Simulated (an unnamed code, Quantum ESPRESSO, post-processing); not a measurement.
# Charging honeycomb AlAs, 1 layer, part 3 of 4

How does the Fermi level of honeycomb AlAs, 1 layer move as charge is added against a counter-electrode?

Quantum ESPRESSO 7.5; plane-wave DFT, PBE, GBRV ultrasoft pseudopotentials; geometry by the unnamed code with PAW datasets.

So far. Step 3 (SCF with pw.x: charge -0.043 e): Gauss's law asks for a slope of 180.95 q/A = -0.546 eV/Å in the gap; the run gives -0.540. Step 4 (Ground state: charge -0.0215 e): The electrode's potential over the Fermi level goes from 1.042 to 2.001 eV, the far face's from 3.705 to 3.748 eV.

## (5) Self-consistent run

File q2.in:

```
&control
  prefix = 'q2'
  outdir = './out'
  pseudo_dir = './pseudo'
  calculation = 'scf'
  tprnfor = .true.
/
&system
  ibrav = 0
  nat = 2
  ntyp = 2
  ecutwfc = 40
  ecutrho = 200
  occupations = 'smearing'
  smearing = 'fd'
  degauss = 0.004
  assume_isolated = 'esm'
  esm_bc = 'bc3'
  tot_charge = 0.0
/
&electrons
  conv_thr = 1e-08
  mixing_beta = 0.4
  electron_maxstep = 120
  mixing_mode = 'local-TF'
  startingpot = 'file'
/
ATOMIC_SPECIES
  As  74.9216  as_pbe_v1.uspp.F.UPF
  Al  26.9815  al_pbe_v1.uspp.F.UPF
CELL_PARAMETERS angstrom
  4.05704769059005 0.00000000000000 -0.00000000000000
  -2.02852384529502 3.51350636441597 -0.00000000000000
  -0.00000000000000 -0.00000000000000 16.50000000000000
ATOMIC_POSITIONS crystal
  As  0.666666666667 0.333333333333 0.168323360920
  Al  0.333333333333 0.666666666667 0.195313002716
K_POINTS automatic
  24 24 1 0 0 0
```

On the command line:

```
cp -r out/q1.save out/q2.save
OMP_NUM_THREADS=1 mpirun -n 4 pw.x -nk 4 -in q2.in > q2.out
```

The log of the run:

```text
[banner, memory and clock lines left out]
Program PWSCF v.7.5 starts
[...]
Message from routine setup:
[...]
number of electrons       =         8.00
     number of Kohn-Sham states=            8
     kinetic-energy cutoff     =      40.0000  Ry
     charge density cutoff     =     200.0000  Ry
[...]
number of k points=    61  Fermi-Dirac smearing, width (Ry)=  0.0040
[...]
Dense  grid:    75873 G-vectors     FFT dimensions: (  36,  36, 144)
[...]
The initial density is read from file :
[...]
negative rho (up, down):  2.300E-04 0.000E+00
     Starting wfcs are    8 randomized atomic wfcs
[...]
negative rho (up, down):  2.894E-04 0.000E+00
[...]
estimated scf accuracy    <       0.00376247 Ry
[...]
negative rho (up, down):  5.912E-04 0.000E+00
[...]
estimated scf accuracy    <       0.00187745 Ry
[...]
negative rho (up, down):  4.653E-04 0.000E+00
[...]
estimated scf accuracy    <       0.00010482 Ry
[...]
negative rho (up, down):  3.523E-04 0.000E+00
[...]
estimated scf accuracy    <       0.00015031 Ry
[...]
negative rho (up, down):  1.074E-04 0.000E+00
[...]
estimated scf accuracy    <       0.00009301 Ry
[...]
negative rho (up, down):  2.356E-05 0.000E+00
[...]
estimated scf accuracy    <       0.00004962 Ry
[...]
negative rho (up, down):  2.374E-05 0.000E+00
[...]
estimated scf accuracy    <       0.00001021 Ry
[...]
negative rho (up, down):  3.484E-05 0.000E+00
[...]
estimated scf accuracy    <       0.00000925 Ry
[...]
negative rho (up, down):  1.371E-04 0.000E+00
[...]
estimated scf accuracy    <       0.00000360 Ry
[...]
negative rho (up, down):  1.739E-04 0.000E+00
[...]
estimated scf accuracy    <       0.00000187 Ry
[...]
negative rho (up, down):  2.291E-04 0.000E+00
[...]
estimated scf accuracy    <       0.00000021 Ry
[...]
negative rho (up, down):  2.296E-04 0.000E+00
[...]
estimated scf accuracy    <       0.00000003 Ry
[...]
negative rho (up, down):  2.294E-04 0.000E+00
[...]
estimated scf accuracy    <       0.00000004 Ry
[...]
negative rho (up, down):  2.288E-04 0.000E+00
[...]
estimated scf accuracy    <       0.00000010 Ry
[...]
negative rho (up, down):  2.392E-04 0.000E+00
[...]
estimated scf accuracy    <       0.00000014 Ry
[...]
negative rho (up, down):  2.441E-04 0.000E+00
[...]
the Fermi energy is    -3.8876 ev
!    total energy              =     -46.97724058 Ry
     estimated scf accuracy    <          7.1E-09 Ry
     smearing contrib. (-TS)   =      -0.00000000 Ry
     internal energy E=F+TS    =     -46.97724058 Ry
[...]
one-electron contribution =    -290.44487447 Ry
     hartree contribution      =     146.07460467 Ry
     xc contribution           =     -35.76025985 Ry
     ewald contribution        =     133.15328906 Ry
     convergence has been achieved in  16 iterations
     negative rho (up, down):  2.441E-04 0.000E+00
[...]
Total force =     0.000782     Total SCF correction =     0.000159
[...]
```

This step gave:

| Property | Result |
| --- | --- |
| Fermi energy | -3.888 eV |
| vacuum line at the lower end of the cell, over the Fermi level | 4.679 eV |
| slope of the potential above | 0.001099 eV/Å |
| vacuum line at the upper end of the cell, over the Fermi level | 3.888 eV |

The run needed 16 iterations to bring the estimated error under 1e-08 Ry.

The electrode's potential over the Fermi level goes from 2.001 to 3.888 eV, the far face's from 3.748 to 4.679 eV. The neutral sheet has a gap, in which the smearing places the Fermi level.

## (6) Self-consistent run: charge 0.0215 e

q3.in is the input of step 5 with these lines changed:

```diff
@@ -1,3 +1,3 @@
 &control
-  prefix = 'q2'
+  prefix = 'q3'
   outdir = './out'
@@ -18,3 +18,3 @@
   esm_bc = 'bc3'
-  tot_charge = 0.0
+  tot_charge = 0.0215
 /
```

On the command line:

```
cp -r out/q2.save out/q3.save
OMP_NUM_THREADS=1 mpirun -n 4 pw.x -nk 4 -in q3.in > q3.out
```

The log of the run:

```text
[banner, memory and clock lines left out]
Program PWSCF v.7.5 starts
[...]
Message from routine setup:
[...]
number of electrons       =         7.98
     number of Kohn-Sham states=            8
     kinetic-energy cutoff     =      40.0000  Ry
     charge density cutoff     =     200.0000  Ry
[...]
number of k points=    61  Fermi-Dirac smearing, width (Ry)=  0.0040
[...]
Dense  grid:    75873 G-vectors     FFT dimensions: (  36,  36, 144)
[...]
The initial density is read from file :
[...]
negative rho (up, down):  2.434E-04 0.000E+00
     Starting wfcs are    8 randomized atomic wfcs
[...]
negative rho (up, down):  3.031E-04 0.000E+00
[...]
estimated scf accuracy    <       0.00315387 Ry
[...]
negative rho (up, down):  5.558E-04 0.000E+00
[...]
estimated scf accuracy    <       0.00160205 Ry
[...]
negative rho (up, down):  4.349E-04 0.000E+00
[...]
estimated scf accuracy    <       0.00010123 Ry
[...]
negative rho (up, down):  3.027E-04 0.000E+00
[...]
estimated scf accuracy    <       0.00013221 Ry
[...]
negative rho (up, down):  8.978E-05 0.000E+00
[...]
estimated scf accuracy    <       0.00006990 Ry
[...]
negative rho (up, down):  3.142E-05 0.000E+00
[...]
estimated scf accuracy    <       0.00004040 Ry
[...]
negative rho (up, down):  2.871E-05 0.000E+00
[...]
estimated scf accuracy    <       0.00001325 Ry
[...]
negative rho (up, down):  4.137E-05 0.000E+00
[...]
estimated scf accuracy    <       0.00000326 Ry
[...]
negative rho (up, down):  1.382E-04 0.000E+00
[...]
estimated scf accuracy    <       0.00000218 Ry
[...]
negative rho (up, down):  1.777E-04 0.000E+00
[...]
estimated scf accuracy    <       0.00000206 Ry
[...]
negative rho (up, down):  2.335E-04 0.000E+00
[...]
estimated scf accuracy    <       0.00000075 Ry
[...]
negative rho (up, down):  2.341E-04 0.000E+00
[...]
estimated scf accuracy    <       0.00000019 Ry
[...]
negative rho (up, down):  2.346E-04 0.000E+00
[...]
estimated scf accuracy    <       0.00000031 Ry
[...]
negative rho (up, down):  2.397E-04 0.000E+00
[...]
estimated scf accuracy    <       0.00000034 Ry
[...]
negative rho (up, down):  2.438E-04 0.000E+00
[...]
estimated scf accuracy    <       0.00000014 Ry
[...]
negative rho (up, down):  2.452E-04 0.000E+00
[...]
estimated scf accuracy    <       0.00000003 Ry
[...]
negative rho (up, down):  2.475E-04 0.000E+00
[...]
estimated scf accuracy    <       0.00000004 Ry
[...]
negative rho (up, down):  2.500E-04 0.000E+00
[...]
the Fermi energy is    -5.7297 ev
!    total energy              =     -46.96903422 Ry
     estimated scf accuracy    <          6.1E-09 Ry
     smearing contrib. (-TS)   =      -0.00025978 Ry
     internal energy E=F+TS    =     -46.96877444 Ry
[...]
one-electron contribution =    -289.86928698 Ry
     hartree contribution      =     145.49809047 Ry
     xc contribution           =     -35.75086698 Ry
     ewald contribution        =     133.15328906 Ry
     convergence has been achieved in  18 iterations
     negative rho (up, down):  2.500E-04 0.000E+00
[...]
Total force =     0.001823     Total SCF correction =     0.000134
[...]
```

Numbers from this step:

* Fermi energy: -5.730 eV
* vacuum line at the lower end of the cell, over the Fermi level: 5.537 eV
* slope of the potential above: 0.2724 eV/Å
* vacuum line at the upper end of the cell, over the Fermi level: 5.729 eV

The electrode's potential over the Fermi level goes from 3.888 to 5.729 eV, the far face's from 4.679 to 5.537 eV. The neutral sheet has a gap, in which the smearing places the Fermi level.

## (7) SCF with pw.x: charge 0.043 e

q4.in is the input of step 6 with these lines changed:

```diff
@@ -1,3 +1,3 @@
 &control
-  prefix = 'q3'
+  prefix = 'q4'
   outdir = './out'
@@ -18,3 +18,3 @@
   esm_bc = 'bc3'
-  tot_charge = 0.0215
+  tot_charge = 0.043
 /
```

On the command line:

```
cp -r out/q3.save out/q4.save
OMP_NUM_THREADS=1 mpirun -n 4 pw.x -nk 4 -in q4.in > q4.out
```

The log of the run:

```text
[banner, memory and clock lines left out]
Program PWSCF v.7.5 starts
[...]
Message from routine setup:
[...]
number of electrons       =         7.96
     number of Kohn-Sham states=            8
     kinetic-energy cutoff     =      40.0000  Ry
     charge density cutoff     =     200.0000  Ry
[...]
number of k points=    61  Fermi-Dirac smearing, width (Ry)=  0.0040
[...]
Dense  grid:    75873 G-vectors     FFT dimensions: (  36,  36, 144)
[...]
The initial density is read from file :
[...]
negative rho (up, down):  2.493E-04 0.000E+00
     Starting wfcs are    8 randomized atomic wfcs
[...]
negative rho (up, down):  3.107E-04 0.000E+00
[...]
estimated scf accuracy    <       0.00298076 Ry
[...]
negative rho (up, down):  5.485E-04 0.000E+00
[...]
estimated scf accuracy    <       0.00152176 Ry
[...]
negative rho (up, down):  4.338E-04 0.000E+00
[...]
estimated scf accuracy    <       0.00009419 Ry
[...]
negative rho (up, down):  2.918E-04 0.000E+00
[...]
estimated scf accuracy    <       0.00012191 Ry
[...]
negative rho (up, down):  8.216E-05 0.000E+00
[...]
estimated scf accuracy    <       0.00006099 Ry
[...]
negative rho (up, down):  3.108E-05 0.000E+00
[...]
estimated scf accuracy    <       0.00003786 Ry
[...]
negative rho (up, down):  3.869E-05 0.000E+00
[...]
estimated scf accuracy    <       0.00001372 Ry
[...]
negative rho (up, down):  5.135E-05 0.000E+00
[...]
estimated scf accuracy    <       0.00000279 Ry
[...]
negative rho (up, down):  1.298E-04 0.000E+00
[...]
estimated scf accuracy    <       0.00000208 Ry
[...]
negative rho (up, down):  1.985E-04 0.000E+00
[...]
estimated scf accuracy    <       0.00000092 Ry
[...]
negative rho (up, down):  1.882E-04 0.000E+00
[...]
estimated scf accuracy    <       0.00000056 Ry
[...]
negative rho (up, down):  2.379E-04 0.000E+00
[...]
estimated scf accuracy    <       0.00000009 Ry
[...]
negative rho (up, down):  2.397E-04 0.000E+00
[...]
estimated scf accuracy    <       0.00000009 Ry
[...]
negative rho (up, down):  2.538E-04 0.000E+00
[...]
estimated scf accuracy    <       0.00000006 Ry
[...]
negative rho (up, down):  2.557E-04 0.000E+00
[...]
the Fermi energy is    -6.7617 ev
!    total energy              =     -46.95915278 Ry
     estimated scf accuracy    <          2.5E-09 Ry
     smearing contrib. (-TS)   =      -0.00040878 Ry
     internal energy E=F+TS    =     -46.95874401 Ry
[...]
one-electron contribution =    -289.28715069 Ry
     hartree contribution      =     144.91633892 Ry
     xc contribution           =     -35.74122130 Ry
     ewald contribution        =     133.15328906 Ry
     convergence has been achieved in  15 iterations
     negative rho (up, down):  2.557E-04 0.000E+00
[...]
Total force =     0.003113     Total SCF correction =     0.000032
[...]
```

Read from the output:

- Fermi energy: -6.762 eV
- vacuum line at the lower end of the cell, over the Fermi level: 5.575 eV
- slope of the potential above: 0.5437 eV/Å
- vacuum line at the upper end of the cell, over the Fermi level: 6.760 eV

The electrode's potential over the Fermi level goes from 5.729 to 6.760 eV, the far face's from 5.537 to 5.575 eV.

## (8) Ground state: charge 0.0861 e

q5.in is the input of step 7 with these lines changed:

```diff
@@ -1,3 +1,3 @@
 &control
-  prefix = 'q4'
+  prefix = 'q5'
   outdir = './out'
@@ -18,3 +18,3 @@
   esm_bc = 'bc3'
-  tot_charge = 0.043
+  tot_charge = 0.0861
 /
```

On the command line:

```
cp -r out/q4.save out/q5.save
OMP_NUM_THREADS=1 mpirun -n 4 pw.x -nk 4 -in q5.in > q5.out
```

The log of the run:

```text
[banner, memory and clock lines left out]
Program PWSCF v.7.5 starts
[...]
Message from routine setup:
[...]
number of electrons       =         7.91
     number of Kohn-Sham states=            8
     kinetic-energy cutoff     =      40.0000  Ry
     charge density cutoff     =     200.0000  Ry
[...]
number of k points=    61  Fermi-Dirac smearing, width (Ry)=  0.0040
[...]
Dense  grid:    75873 G-vectors     FFT dimensions: (  36,  36, 144)
[...]
The initial density is read from file :
[...]
negative rho (up, down):  2.543E-04 0.000E+00
     Starting wfcs are    8 randomized atomic wfcs
[...]
negative rho (up, down):  2.938E-04 0.000E+00
[...]
estimated scf accuracy    <       0.00923067 Ry
[...]
negative rho (up, down):  1.092E-03 0.000E+00
[...]
estimated scf accuracy    <       0.00525488 Ry
[...]
negative rho (up, down):  9.302E-04 0.000E+00
[...]
estimated scf accuracy    <       0.00038001 Ry
[...]
negative rho (up, down):  7.610E-04 0.000E+00
[...]
estimated scf accuracy    <       0.00026805 Ry
[...]
negative rho (up, down):  3.382E-04 0.000E+00
[...]
estimated scf accuracy    <       0.00022290 Ry
[...]
negative rho (up, down):  2.025E-06 0.000E+00
[...]
estimated scf accuracy    <       0.00014732 Ry
[...]
negative rho (up, down):  7.742E-05 0.000E+00
[...]
estimated scf accuracy    <       0.00008547 Ry
[...]
negative rho (up, down):  7.688E-05 0.000E+00
[...]
estimated scf accuracy    <       0.00005771 Ry
[...]
negative rho (up, down):  8.253E-05 0.000E+00
[...]
estimated scf accuracy    <       0.00005877 Ry
[...]
negative rho (up, down):  2.011E-04 0.000E+00
[...]
estimated scf accuracy    <       0.00001533 Ry
[...]
negative rho (up, down):  2.628E-04 0.000E+00
[...]
estimated scf accuracy    <       0.00001099 Ry
[...]
negative rho (up, down):  2.658E-04 0.000E+00
[...]
estimated scf accuracy    <       0.00000380 Ry
[...]
negative rho (up, down):  2.531E-04 0.000E+00
[...]
estimated scf accuracy    <       0.00000004 Ry
[...]
negative rho (up, down):  2.563E-04 0.000E+00
[...]
estimated scf accuracy    <       0.00000051 Ry
[...]
negative rho (up, down):  2.579E-04 0.000E+00
[...]
estimated scf accuracy    <       0.00000071 Ry
[...]
negative rho (up, down):  2.561E-04 0.000E+00
[...]
estimated scf accuracy    <       0.00000279 Ry
[...]
negative rho (up, down):  2.571E-04 0.000E+00
[...]
estimated scf accuracy    <       0.00000166 Ry
[...]
negative rho (up, down):  2.603E-04 0.000E+00
[...]
estimated scf accuracy    <       0.00000002 Ry
[...]
negative rho (up, down):  2.654E-04 0.000E+00
[...]
estimated scf accuracy    <       0.00000002 Ry
[...]
negative rho (up, down):  2.659E-04 0.000E+00
[...]
the Fermi energy is    -8.8246 ev
!    total energy              =     -46.93445840 Ry
     estimated scf accuracy    <          3.8E-09 Ry
     smearing contrib. (-TS)   =      -0.00061578 Ry
     internal energy E=F+TS    =     -46.93384262 Ry
[...]
one-electron contribution =    -288.10046652 Ry
     hartree contribution      =     143.73478058 Ry
     xc contribution           =     -35.72144574 Ry
     ewald contribution        =     133.15328906 Ry
     convergence has been achieved in  20 iterations
     negative rho (up, down):  2.659E-04 0.000E+00
[...]
Total force =     0.005888     Total SCF correction =     0.000136
[...]
```

This step gave:

- Fermi energy: -8.825 eV
- vacuum line at the lower end of the cell, over the Fermi level: 5.607 eV
- slope of the potential above: 1.088 eV/Å
- vacuum line at the upper end of the cell, over the Fermi level: 8.821 eV

The electrode's potential over the Fermi level goes from 6.760 to 8.821 eV, the far face's from 5.575 to 5.607 eV.

Gauss's law asks for a slope of 180.95 q/A = 1.093 eV/Å in the gap; the run gives 1.088.

Each curve counts from the Fermi level of its own run.

The runs together. Potential energy against z:

| z (Å) | potential at -0.043 e (eV) | potential at -0.0215 e (eV) | potential at 0 e (eV) | potential at 0.0215 e (eV) | potential at 0.043 e (eV) | potential at 0.0861 e (eV) |
| --- | --- | --- | --- | --- | --- | --- |
| -8.0 | 3.70 | 3.75 | 4.68 | 5.54 | 5.57 | 5.61 |
| -7.5 | 3.70 | 3.75 | 4.68 | 5.54 | 5.58 | 5.61 |
| -7.0 | 3.70 | 3.75 | 4.68 | 5.54 | 5.58 | 5.61 |
| -6.5 | 3.70 | 3.75 | 4.68 | 5.54 | 5.58 | 5.61 |
| -6.0 | 3.70 | 3.75 | 4.68 | 5.54 | 5.57 | 5.61 |
| -5.5 | 3.70 | 3.75 | 4.68 | 5.54 | 5.57 | 5.61 |
| -5.0 | 3.70 | 3.75 | 4.68 | 5.54 | 5.57 | 5.61 |
| -4.5 | 3.70 | 3.75 | 4.68 | 5.54 | 5.58 | 5.61 |
| -4.0 | 3.70 | 3.75 | 4.68 | 5.54 | 5.57 | 5.61 |
| -3.5 | 3.70 | 3.75 | 4.68 | 5.54 | 5.57 | 5.61 |
| -3.0 | 3.70 | 3.75 | 4.68 | 5.54 | 5.58 | 5.61 |
| -2.5 | 3.70 | 3.75 | 4.68 | 5.54 | 5.58 | 5.61 |
| -2.0 | 3.70 | 3.75 | 4.68 | 5.54 | 5.57 | 5.61 |
| -1.5 | 3.70 | 3.75 | 4.68 | 5.54 | 5.57 | 5.61 |
| -1.0 | 3.70 | 3.74 | 4.68 | 5.53 | 5.57 | 5.61 |
| -0.5 | 3.69 | 3.74 | 4.67 | 5.53 | 5.57 | 5.60 |
| 0.0 | 3.68 | 3.73 | 4.66 | 5.52 | 5.55 | 5.59 |
| 0.5 | 3.62 | 3.66 | 4.60 | 5.45 | 5.49 | 5.52 |
| 1.0 | 3.37 | 3.41 | 4.35 | 5.21 | 5.24 | 5.27 |
| 1.5 | 2.41 | 2.46 | 3.39 | 4.24 | 4.28 | 4.30 |
| 2.0 | -1.11 | -1.07 | -0.135 | 0.718 | 0.751 | 0.774 |
| 2.5 | 9.83 | 9.87 | 10.8 | 11.6 | 11.7 | 11.7 |
| 3.0 | 7.70 | 7.73 | 8.65 | 9.51 | 9.55 | 9.59 |
| 3.5 | -8.26 | -8.22 | -7.30 | -6.44 | -6.40 | -6.37 |
| 4.0 | -1.31 | -1.28 | -0.341 | 0.523 | 0.565 | 0.614 |
| 4.5 | 1.57 | 1.64 | 2.61 | 3.52 | 3.61 | 3.76 |
| 5.0 | 2.34 | 2.47 | 3.52 | 4.52 | 4.69 | 5.03 |
| 5.5 | 2.39 | 2.63 | 3.79 | 4.90 | 5.19 | 5.77 |
| 6.0 | 2.22 | 2.58 | 3.86 | 5.09 | 5.52 | 6.35 |
| 6.5 | 1.98 | 2.47 | 3.88 | 5.25 | 5.80 | 6.91 |
| 7.0 | 1.72 | 2.34 | 3.89 | 5.39 | 6.08 | 7.46 |
| 7.5 | 1.45 | 2.20 | 3.89 | 5.52 | 6.35 | 8.00 |
| 8.0 | 1.18 | 2.07 | 3.89 | 5.66 | 6.63 | 8.55 |

## (9) Potential against charge, and the capacitance

Table of electrode's potential less the Fermi level by charge of the slab:

| charge of the slab (1e13 e/cm²) | electrode's potential less the Fermi level (eV) |
| --- | --- |
| -3.02 | 1.04 |
| -1.51 | 2.00 |
| 0.00 | 3.89 |
| 1.51 | 5.73 |
| 3.02 | 6.76 |
| 6.04 | 8.82 |

Slopes between neighbouring charges; a slope that includes zero charge spans the gap. Table of differential capacitance by charge of the slab:

| charge of the slab (1e13 e/cm²) | differential capacitance (μF/cm²) |
| --- | --- |
| -2.26 | 2.52 |
| -0.75 | 1.28 |
| 0.75 | 1.31 |
| 2.26 | 2.34 |
| 4.53 | 2.35 |

[end of part 3 of 4]

[Logs are printed without paths, hosts, clocks, repeated set-up lines and the standing remarks that a program may print on its own settings, such as how far it seeks lower states.]

[Hosts, paths, dates, database ids (printed as entryN), source tags and the programs' standing remarks are cut or masked in the printed files.]

[Maps of the electrostatic potential energy from the unnamed code leave out the sawtooth potential of an applied field or a dipole correction, so their vacuum need not be flat; planar profiles and work functions include it.]
